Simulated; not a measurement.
# Y2COF MXene bilayer (AA) in a perpendicular field, part 3 of 4

Aim: how the Y2COF MXene bilayer (AA) screens a field along its normal, and what the field does to its bands. A positive field points along +c.

Plane-wave DFT, PBE-D3(BJ), built-in PAW.

So far. Step 6 (Single point, field 0.15 V/Å): The dipole is 0.0624 e·Å, 0.110 e·Å from its value without field. Step 7 (Atoms held, field 0.25 V/Å): The dipole is 0.136 e·Å, 0.184 e·Å from its value without field.

**8. Atoms held, field -0.25 V/Å**

Input file input.yaml:

```yaml
crystal:
  lattice:
    - [3.5887973114, 0.0, 0.0]
    - [-1.7943986557, 3.1079896407, 0.0]
    - [0.0, 0.0, 29.3647614133]
  atoms:
    - { symbol: F, position: [0.3333333333, 0.6666666667, 0.306489805], spin: 0.01 }
    - { symbol: "Y", position: [0.6666666667, 0.3333333333, 0.346543629], spin: 0.04 }
    - { symbol: C, position: [0.0, 0.0, 0.3909008402], spin: 0.48 }
    - { symbol: "Y", position: [0.3333333333, 0.6666666667, 0.4489730965], spin: 0.01 }
    - { symbol: O, position: [0.6666666667, 0.3333333333, 0.4782566631], spin: 0.01 }
    - { symbol: F, position: [0.3333333333, 0.6666666667, 0.5321345573], spin: -0.01 }
    - { symbol: "Y", position: [0.6666666667, 0.3333333333, 0.5626419343], spin: -0.05 }
    - { symbol: C, position: [0.0, 0.0, 0.6086746182], spin: -0.78 }
    - { symbol: "Y", position: [0.3333333333, 0.6666666667, 0.6702394281], spin: -0.01 }
    - { symbol: O, position: [0.6666666667, 0.3333333333, 0.693510195], spin: -0.06 }
magnetization:
  spin_polarized: true
kpoints:
  mp_grid: { grid: [18, 18, 1] }
  band_path:
    path: [[0, 0, 0], [0.5, 0, 0], [0.33333333, 0.33333333, 0], [0, 0, 0]]
    npoints: 16
hamiltonian:
  xc: pbe
  dispersion: d3bj
scf:
  occupations: { method: fermi_dirac, width: 0.02585 }
  convergence: { dr2_threshold: 1.0e-10 }
efield:
  axis: 3
  dipole_correction: true
  ramp_position: 0.9631
  ramp_width: 0.0906
  amplitude: -0.25
output:
  dos: { projected: true, e_range: [-6, 5] }
  bader: true
  write_potential: true
  write_density: true
  volumetric_format: npy
  elf: true
```

On the command line:

```bash
> dft run input.yaml --threads 4 --pin off --max-ram 12288MiB --backend cpu --events-out ev --progress --plain --runs-dir out
```

Numbers of over 12 decimals in the logs are rounded to 6 here.

What it wrote:

```text
[...]
Crystal: 10 atoms, lattice volume = 327.533 Å³
Basis set: ecut = 420 eV, 6321 PW (Γ)
Bands: 50, of which v1, the nominal top of the filled ones, is band 39 counted from 1 (38 counted from 0)
Symmetry: 6 space group operations
k-points: 37 of 324 (time reversal used)
[...]
Starting moments: Σ|m| = 1.46 μB on 10 of 10 sites
[...]
2      C     -1.8773     0.0001     0.6434
     3      Y      2.0183     0.0001     0.0211
     4      O     -1.3844     0.0001     0.0113
     5      F     -0.8371     0.0001    -0.0137
     6      Y      2.0041     0.0002    -0.1099
     7      C     -1.6912     0.0001    -1.0000
     8      Y      2.0183     0.0001    -0.0242
     9      O     -1.3670     0.0001    -0.0632
  estimated error of the sums over rays = 6.1e-4 e
[key lines of the parts left out:]
SCF converged after 15 iterations
Magnetization: -0.4445 μB (38.7778 up, 39.2222 down)
Free energy (F): -18660.611002 eV
Fermi energy:    1.793687 eV
Dipole field:    D = -0.128078 V/Å  (p = -0.231828 e·Å, saw-weighted, corrected)
```

Elapsed: 99 s, on 4 threads of Arm Neoverse V2, shared host; peak memory 1.6 GiB.

The dipole is -0.232 e·Å, -0.184 e·Å from its value without field.

**9. Response, atoms held**

This step: plane-wave DFT, PBE-D3(BJ), built-in PAW; response to a field along the normal, atoms held.

The dipoles give the slope, and the difference of two potentials shows where the field is screened.

Numbers from this step:

```yaml
equivalent_conductor_thickness_p_eps_0ae: 11.94 Å
distance_between_the_outer_atoms: 11.36 Å
```

Dipole of the cell against applied field:

```csv
applied field (V/Å),dipole of the cell (e·Å)
-0.250,-0.232
-0.030,-0.0701
0.000,-0.0480
0.030,-0.0260
0.150,0.0624
0.250,0.136
```

The total moment by applied field:

```csv
applied field (V/Å),total moment (μB)
-0.250,-0.444
-0.030,-0.471
0.000,-0.475
0.030,-0.478
0.150,-0.493
0.250,-0.506
```

Local field over the applied field, running mean. From the potentials at -0.03 and 0.03 V/Å; running mean over 2.5 Å. Local field over applied field against z:

```csv
z (Å),local field over applied field
5,0.999
6,0.993
7,0.940
8,0.748
9,0.469
10,0.237
11,0.0840
12,0.00510
13,-0.0173
14,0.00196
15,0.00241
16,-0.00332
17,0.00264
18,0.0587
19,0.109
20,0.215
21,0.473
22,0.792
23,0.962
24,0.995
25,1.000
```

Electrons, planar mean, per unit field. The induced electron density by z:

```csv
z (Å),induced electron density (e/Å³ per V/Å)
4.5,9.5e-7
5.0,2.9e-6
5.5,8.9e-6
6.0,2.8e-5
6.5,9.0e-5
7.0,2.8e-4
7.5,8.0e-4
8.0,0.00197
8.5,0.00255
9.0,0.00164
9.5,9.7e-4
10.0,9.9e-4
10.5,5.3e-4
11.0,3.0e-4
11.5,0.00160
12.0,6.9e-5
12.5,-3.6e-4
13.0,-3.1e-4
13.5,2.4e-5
14.0,9.2e-6
14.5,6.6e-6
15.0,-3.3e-6
15.5,1.9e-5
16.0,8.5e-5
16.5,8.6e-5
17.0,-6.2e-5
17.5,-3.0e-4
18.0,-3.3e-4
18.5,-0.00120
19.0,-1.4e-4
19.5,8.3e-4
20.0,-8.3e-4
20.5,-0.00123
21.0,-0.00338
21.5,-0.00258
22.0,-0.00123
22.5,-4.9e-4
23.0,-1.8e-4
23.5,-6.0e-5
24.0,-1.9e-5
24.5,-5.9e-6
25.0,-1.8e-6
```

By hand: between -0.03 and 0.03 V/Å the dipole changes by 0.04415 e·Å, a slope of 0.7359 e·Å²/V. A perfect conductor of thickness t has p = ε₀AEt, so t = 180.95 × 0.7359 / 11.154 = 11.94 Å (e/ε₀ = 180.95 V·Å, A in Å²).

The induced dipole is that of a conductor 11.94 Å thick.

**10. Field on, atoms free, field 0.1 V/Å**

This step: plane-wave DFT, PBE-D3(BJ), built-in PAW.

Now the atoms may follow the field. A weak field makes forces of meV/Å to tens of meV/Å, so the force tolerance is set well below the usual one.

input.yaml, as its differences from that of step 8:

```diff
@@ -19,6 +19,3 @@
 kpoints:
-  mp_grid: { grid: [18, 18, 1] }
-  band_path:
-    path: [[0, 0, 0], [0.5, 0, 0], [0.33333333, 0.33333333, 0], [0, 0, 0]]
-    npoints: 16
+  mp_grid: { grid: [12, 12, 1] }
 hamiltonian:
@@ -34,6 +31,7 @@
   ramp_width: 0.0906
-  amplitude: -0.25
+  amplitude: 0.1
+relax:
+  f_tol: 0.001
+  max_steps: 60
 output:
-  dos: { projected: true, e_range: [-6, 5] }
-  bader: true
   write_potential: true
@@ -41,2 +39 @@
   volumetric_format: npy
-  elf: true
```

What it wrote:

```text
[...]
Crystal: 10 atoms, lattice volume = 327.533 Å³
Basis set: ecut = 420 eV, 6321 PW (Γ), exchange–correlation on 48×48×400 points (8 copies of the dense FFT grid, shifted against one another)
Bands: 50, of which v1, the nominal top of the filled ones, is band 39 counted from 1 (38 counted from 0)
Symmetry: 6 space group operations
k-points: 19 of 144 (time reversal used)
[...]
Starting moments: Σ|m| = 1.46 μB on 10 of 10 sites
[...]
SCF iter   1: F=—  HF=-18643.655338 eV  |F-HF|=—  |Δ(HF+E_count)|=         —  Δρ=3.16e-2 (↑3.00e-2 ↓3.16e-2)  dr2=1.76e1  dr2_m=1.85e-2  M=-0.541 μB ∫|m|=1.420 μB  β_m=0.60  ethr=3.10e-3  p=0.083 e·Å  D=4.58e-2 V/Å  ΔV_dip=-1.35 eV  dr2_dipole=6.02e-3  V_vac-E_F(+/−)=8.59/7.33 eV  ⟨swp⟩=7.7  Hψ=9011  notcnv=0
[...]
SCF iter  19: F=-18660.575577 eV  HF=-18660.575577 eV  |F-HF|=3.17e-10  |Δ(HF+E_count)|=  1.27e-10  Δρ=3.22e-8 (↑3.21e-8 ↓3.22e-8)  dr2=1.37e-11  dr2_m=5.35e-14  M=-0.495 μB ∫|m|=2.028 μB  ethr=1.00e-12  p=0.028 e·Å  D=1.53e-2 V/Å  ΔV_dip=-0.45 eV  dr2_dipole=2.80e-12  V_vac-E_F(+/−)=5.92/3.77 eV  ⟨swp⟩=5.1  Hψ=8971  notcnv=0
SCF 1 converged in 19 iterations: F = -18660.575577 eV  dr2 = 1.37e-11
[...]
relax step   1: F+E_penalty+E_count = -18660.57557730 eV  Δ(F+E_penalty+E_count) = +0.000e0 eV  max|allowed force component| = 7.817e-2 eV/Å  Δτ_max = 0.0000 Å  (19 SCF iters, accepted)
[...]
SCF iter  13: F=-18660.574495 eV  HF=-18660.574495 eV  |F-HF|=2.40e-10  |Δ(HF+E_count)|=  9.68e-10  Δρ=4.42e-8 (↑4.40e-8 ↓4.42e-8)  dr2=2.09e-11  dr2_m=1.69e-13  M=-0.498 μB ∫|m|=2.030 μB  ethr=1.00e-12  p=0.042 e·Å  D=2.32e-2 V/Å  ΔV_dip=-0.68 eV  dr2_dipole=6.34e-13  V_vac-E_F(+/−)=5.80/3.88 eV  ⟨swp⟩=5.1  Hψ=9128  notcnv=0
SCF 2 converged in 13 iterations: F = -18660.574495 eV  dr2 = 2.09e-11
relax step   2: F+E_penalty+E_count = -18660.57449495 eV  Δ(F+E_penalty+E_count) = +1.082e-3 eV  max|allowed force component| = 1.359e-1 eV/Å  Δτ_max = 0.0219 Å  (13 SCF iters, rejected (line search))
SCF iter   1: F=—  HF=-18660.576378 eV  |F-HF|=—  |Δ(HF+E_count)|=         —  Δρ=4.50e-4 (↑4.50e-4 ↓3.92e-4)  dr2=1.29e-2  dr2_m=1.16e-4  M=-0.468 μB ∫|m|=2.026 μB  β_m=1.00  ethr=1.60e-4  p=0.042 e·Å  D=2.32e-2 V/Å  ΔV_dip=-0.68 eV  dr2_dipole=4.58e-3  V_vac-E_F(+/−)=5.81/3.89 eV  ⟨swp⟩=2.6  Hψ=3074  notcnv=0  defer=128
[...]
SCF iter  13: F=-18660.576019 eV  HF=-18660.576019 eV  |F-HF|=1.56e-10  |Δ(HF+E_count)|=  4.91e-10  Δρ=3.76e-8 (↑3.45e-8 ↓3.76e-8)  dr2=1.63e-11  dr2_m=7.28e-13  M=-0.496 μB ∫|m|=2.029 μB  ethr=1.00e-12  p=0.035 e·Å  D=1.93e-2 V/Å  ΔV_dip=-0.57 eV  dr2_dipole=2.12e-12  V_vac-E_F(+/−)=5.86/3.82 eV  ⟨swp⟩=5.4  Hψ=9106  notcnv=0
SCF 3 converged in 13 iterations: F = -18660.576019 eV  dr2 = 1.63e-11
relax step   3: F+E_penalty+E_count = -18660.57601919 eV  Δ(F+E_penalty+E_count) = -4.419e-4 eV  max|allowed force component| = 5.907e-3 eV/Å  Δτ_max = 0.0051 Å  (13 SCF iters, accepted)
[...]
relax step   4: F+E_penalty+E_count = -18660.57602255 eV  Δ(F+E_penalty+E_count) = -3.351e-6 eV  max|allowed force component| = 3.739e-3 eV/Å  Δτ_max = 0.0005 Å  (9 SCF iters, accepted)
SCF iter   1: F=—  HF=-18660.576115 eV  |F-HF|=—  |Δ(HF+E_count)|=         —  Δρ=1.87e-5 (↑1.87e-5 ↓1.78e-5)  dr2=6.10e-6  dr2_m=1.70e-7  M=-0.498 μB ∫|m|=2.029 μB  β_m=1.00  ethr=7.36e-8  p=0.035 e·Å  D=1.93e-2 V/Å  ΔV_dip=-0.57 eV  dr2_dipole=4.98e-7  V_vac-E_F(+/−)=5.86/3.82 eV  ⟨swp⟩=2.0  Hψ=3197  notcnv=0  defer=128
[...]
SCF iter  10: F=-18660.576024 eV  HF=-18660.576024 eV  |F-HF|=2.18e-11  |Δ(HF+E_count)|=  8.00e-11  Δρ=2.68e-8 (↑2.45e-8 ↓2.68e-8)  dr2=1.05e-11  dr2_m=1.01e-13  M=-0.498 μB ∫|m|=2.029 μB  ethr=1.00e-12  p=0.035 e·Å  D=1.92e-2 V/Å  ΔV_dip=-0.56 eV  dr2_dipole=3.48e-12  V_vac-E_F(+/−)=5.86/3.82 eV  ⟨swp⟩=5.5  Hψ=9126  notcnv=0
SCF 5 converged in 10 iterations: F = -18660.576024 eV  dr2 = 1.05e-11
relax step   5: F+E_penalty+E_count = -18660.57602442 eV  Δ(F+E_penalty+E_count) = -1.873e-6 eV  max|allowed force component| = 4.956e-4 eV/Å  Δτ_max = 0.0006 Å  (10 SCF iters, accepted)
[...]
the search or the solves at the SCF's close may have found levels that the self-consistency loop had missed (the run counts none). By its estimate they hold under 1e-12 electrons; where the run keeps them, the occupations were computed again with them
the band table was solved once a step of the walk had ended and its energy, with any forces and stress, was formed, with the checks that follow a solve (11198 applications of the Hamiltonian). They found nothing against the state; the energy, forces and stress were not computed again (output.eigenvalues in the input reference)
[...]
SCF converged after 10 iterations
Stability not checked: this state was not tested for a lower state beside it, because the mixer in use, unlike msr1, does not test its closes by its own steps (another_mixer; see scf.mixing.algorithm and scf.lower_state_search)
Magnetization: -0.4980 μB (38.7510 up, 39.2490 down)
Absolute magnetization: 2.0294 μB (∫|ρ↑−ρ↓|, with the PAW one-centre terms)
[...]
Per-site moments (μB) at R_I (Å): [(0.00723181, 0.984231), (0.045939, 0.984231), (0.482407, 1.009125), (0.00753692, 0.925725), (0.00926319, 0.925725), (-0.012521, 0.930940), (-0.049687, 0.930940), (-0.785750, 1.020683), (-0.00756268, 0.899089), (-0.065601, 0.899089)]
Free energy (F): -18660.576024 eV
[...]
Internal energy: -18660.571312 eV  (E = F + TS)
E sigma→0 (E₀):  -18660.573668 eV
Entropy (-TS):   -0.004712 eV (-0.471 meV/atom)
Fermi energy:    1.791577 eV
Dipole field:    D = 0.019218 V/Å  (p = 0.034786 e·Å, saw-weighted, corrected)
Work function:   not extracted (applied field tilts the vacuum); planar V_es + V_field profile in the machine report
[...]
--- Forces (eV/Å), atoms counted from 1 ---
  atom   1  F      0.00000000     0.00000000     0.00008151
  atom   2  Y      0.00000000    -0.00000000     0.00005854
  atom   3  C      0.00000000     0.00000000     0.00015465
  atom   4  Y      0.00000000    -0.00000000    -0.00049436
  atom   5  O      0.00000000     0.00000000    -0.00002815
  atom   6  F      0.00000000     0.00000000     0.00042447
  atom   7  Y      0.00000000     0.00000000    -0.00027442
  atom   8  C      0.00000000    -0.00000000     0.00016514
  atom   9  Y      0.00000000    -0.00000000    -0.00004637
  atom  10  O      0.00000000     0.00000000    -0.00002845
  max |Σ_I F_I| component: 1.26e-5 eV/Å
--- Band table (eV; the first three rows and the last of 38) ---
  k-point 0 ↑: bands = [... 35 lower, 1.1932, 1.7249, 1.7249, 2.8393, 2.8393, 4.7413, 5.4952, 5.5048, ... 7 higher]
  k-point 1 ↑: bands = [... 35 lower, 1.2455, 1.5330, 1.6829, 2.6050, 2.7691, 4.8125, 5.3872, 5.5441, ... 7 higher]
  k-point 2 ↑: bands = [... 35 lower, 1.2072, 1.3835, 1.5843, 2.1258, 2.6088, 4.7896, 5.3022, 5.4305, ... 7 higher]
  k-point 18 ↓: bands = [... 35 lower, 0.6789, 0.8354, 0.8582, 1.3081, 1.3131, 5.0716, 5.3997, 6.0432, ... 7 higher]
--- Relaxed structure (5 steps of the walk, 4 accepted, 0 SCFs on fresh bases) ---
  F+E_penalty+E_count = -18660.57602442 eV   max|allowed force component| = 4.956e-4 eV/Å
  atoms:
    - { symbol: F, position: [0.333333, 0.666667, 0.306343] }
    - { symbol: Y, position: [0.666667, 0.333333, 0.346635] }
    - { symbol: C, position: [0, 0, 0.390926] }
    - { symbol: Y, position: [0.333333, 0.666667, 0.448978] }
    - { symbol: O, position: [0.666667, 0.333333, 0.478336] }
    - { symbol: F, position: [0.333333, 0.666667, 0.532123] }
    - { symbol: Y, position: [0.666667, 0.333333, 0.562584] }
    - { symbol: C, position: [0, 0, 0.608645] }
    - { symbol: Y, position: [0.333333, 0.666667, 0.670380] }
    - { symbol: O, position: [0.666667, 0.333333, 0.693415] }
```

Elapsed: 99 s, on 4 threads; peak memory 0.98 GiB; 6.4 min of CPU time.

Hardly anything moved in the relaxation; the energy changed by under 0.2 meV an atom.

This step gave:

| Property | Result |
| --- | --- |
| energy at zero smearing | -18660.5737 eV |
| total moment | -0.4980 μB |
| dipole along the normal | 0.03479 e·Å |

The relaxation took 5 steps and lowered the energy by 4.5e-4 eV; the largest force on the free atoms ends at 5.0e-4 eV/Å.

The dipole is 0.0348 e·Å, 0.0828 e·Å from its value without field.

**11. Relaxing in the field, field -0.1 V/Å**

The opposite sign, again from the field-free geometry; the difference of the two cancels what relaxes without a field.

input.yaml, as its differences from that of step 10:

```diff
@@ -31,3 +31,3 @@
   ramp_width: 0.0906
-  amplitude: 0.1
+  amplitude: -0.1
 relax:
```

What it wrote:

```text
[...]
Crystal: 10 atoms, lattice volume = 327.533 Å³
Basis set: ecut = 420 eV, 6321 PW (Γ), exchange–correlation on 48×48×400 points (8 copies of the dense FFT grid, shifted against one another)
Bands: 50, of which v1, the nominal top of the filled ones, is band 39 counted from 1 (38 counted from 0)
Symmetry: 6 space group operations
[...]
- { symbol: Y, position: [0.333333, 0.666667, 0.448930] }
    - { symbol: O, position: [0.666667, 0.333333, 0.478305] }
    - { symbol: F, position: [0.333333, 0.666667, 0.532091] }
    - { symbol: Y, position: [0.666667, 0.333333, 0.562530] }
    - { symbol: C, position: [0, 0, 0.608672] }
    - { symbol: Y, position: [0.333333, 0.666667, 0.670230] }
    - { symbol: O, position: [0.666667, 0.333333, 0.693662] }
[key lines of the parts left out:]
SCF converged after 8 iterations
Magnetization: -0.4782 μB (38.7609 up, 39.2391 down)
Free energy (F): -18660.585053 eV
Fermi energy:    1.790272 eV
Dipole field:    D = -0.069140 V/Å  (p = -0.125147 e·Å, saw-weighted, corrected)
```

Elapsed: 1.8 min, on 4 threads; peak memory 0.97 GiB; 7.1 min of CPU time.

Hardly anything moved in the relaxation; the energy changed by under 0.2 meV an atom.

Numbers from this step:

- energy at zero smearing: -18660.5824 eV
- total moment: -0.4782 μB
- dipole along the normal: -0.1251 e·Å

The relaxation took 6 steps and lowered the energy by 3.2e-4 eV; the largest force on the free atoms ends at 4.9e-4 eV/Å.

The dipole is -0.125 e·Å, -0.0771 e·Å from its value without field.

**12. Response, atoms relaxed**

This step: plane-wave DFT, PBE-D3(BJ), built-in PAW; response to a field along the normal, atoms relaxed.

The same analysis on the two relaxed runs holds the ionic part too; their mesh is coarser, so small differences from the held value can come from that.

Numbers from this step:

```yaml
equivalent_conductor_thickness_p_eps_0ae: 12.97 Å
distance_between_the_outer_atoms: 11.37 Å
```

The dipole of the cell by applied field:

```csv
applied field (V/Å),dipole of the cell (e·Å)
-0.1000,-0.125
0.1000,0.0348
```

Table of total moment by applied field:

```csv
applied field (V/Å),total moment (μB)
-0.1000,-0.478
0.1000,-0.498
```

Local field over the applied field, running mean. From the potentials at -0.1 and 0.1 V/Å; running mean over 2.5 Å. Local field over applied field against z:

```csv
z (Å),local field over applied field
4.5,1.000
5.0,0.999
5.5,0.998
6.0,0.993
6.5,0.974
7.0,0.871
7.5,0.739
8.0,0.881
8.5,0.667
9.0,0.248
9.5,2.7e-4
10.0,0.0440
10.5,-0.242
11.0,-0.176
11.5,0.0717
12.0,0.181
12.5,0.0417
13.0,-0.0151
13.5,-0.0334
14.0,0.00226
14.5,0.0564
15.0,0.0556
15.5,0.00790
16.0,-0.0645
16.5,-0.0690
17.0,-0.00983
17.5,0.101
18.0,0.179
18.5,-0.0241
19.0,-0.135
19.5,0.0471
20.0,-0.0464
20.5,0.0413
21.0,0.461
21.5,0.723
22.0,0.666
22.5,0.877
23.0,0.961
23.5,0.987
24.0,0.996
24.5,0.999
25.0,1.000
```

Electrons, planar mean, per unit field. The induced electron density by z:

```csv
z (Å),induced electron density (e/Å³ per V/Å)
5.0,1.8e-6
5.5,8.0e-6
6.0,2.6e-5
6.5,9.0e-5
7.0,3.2e-4
7.5,0.00126
8.0,0.00637
8.5,0.0408
9.0,-0.00304
9.5,-0.0622
10.0,-0.0138
10.5,0.0189
11.0,0.0159
11.5,0.00417
12.0,0.00109
12.5,-0.00491
13.0,-0.00310
13.5,0.00104
14.0,0.00335
14.5,0.00416
15.0,-0.00220
15.5,-0.00598
16.0,-8.5e-4
16.5,0.00119
17.0,0.00786
17.5,0.00306
18.0,-0.00171
18.5,-0.00527
19.0,-0.0169
19.5,0.00178
20.0,0.0492
20.5,-0.00766
21.0,-0.0212
21.5,-0.00511
22.0,-0.00149
22.5,-5.0e-4
23.0,-1.7e-4
23.5,-5.3e-5
24.0,-1.8e-5
24.5,-6.7e-6
```

The induced dipole is that of a conductor 12.97 Å thick.

(Continued in part 4 of 4.)

[Logs are printed without paths, hosts, clocks, repeated set-up lines and the standing remarks that a program may print on its own settings, such as how far it seeks lower states.]

[Hosts, paths, dates, database ids (printed as entryN), source tags and the programs' standing remarks are cut or masked in the printed files.]

[Maps of the electrostatic potential energy from the program leave out the sawtooth potential of an applied field or a dipole correction, so their vacuum need not be flat; planar profiles and work functions include it.]
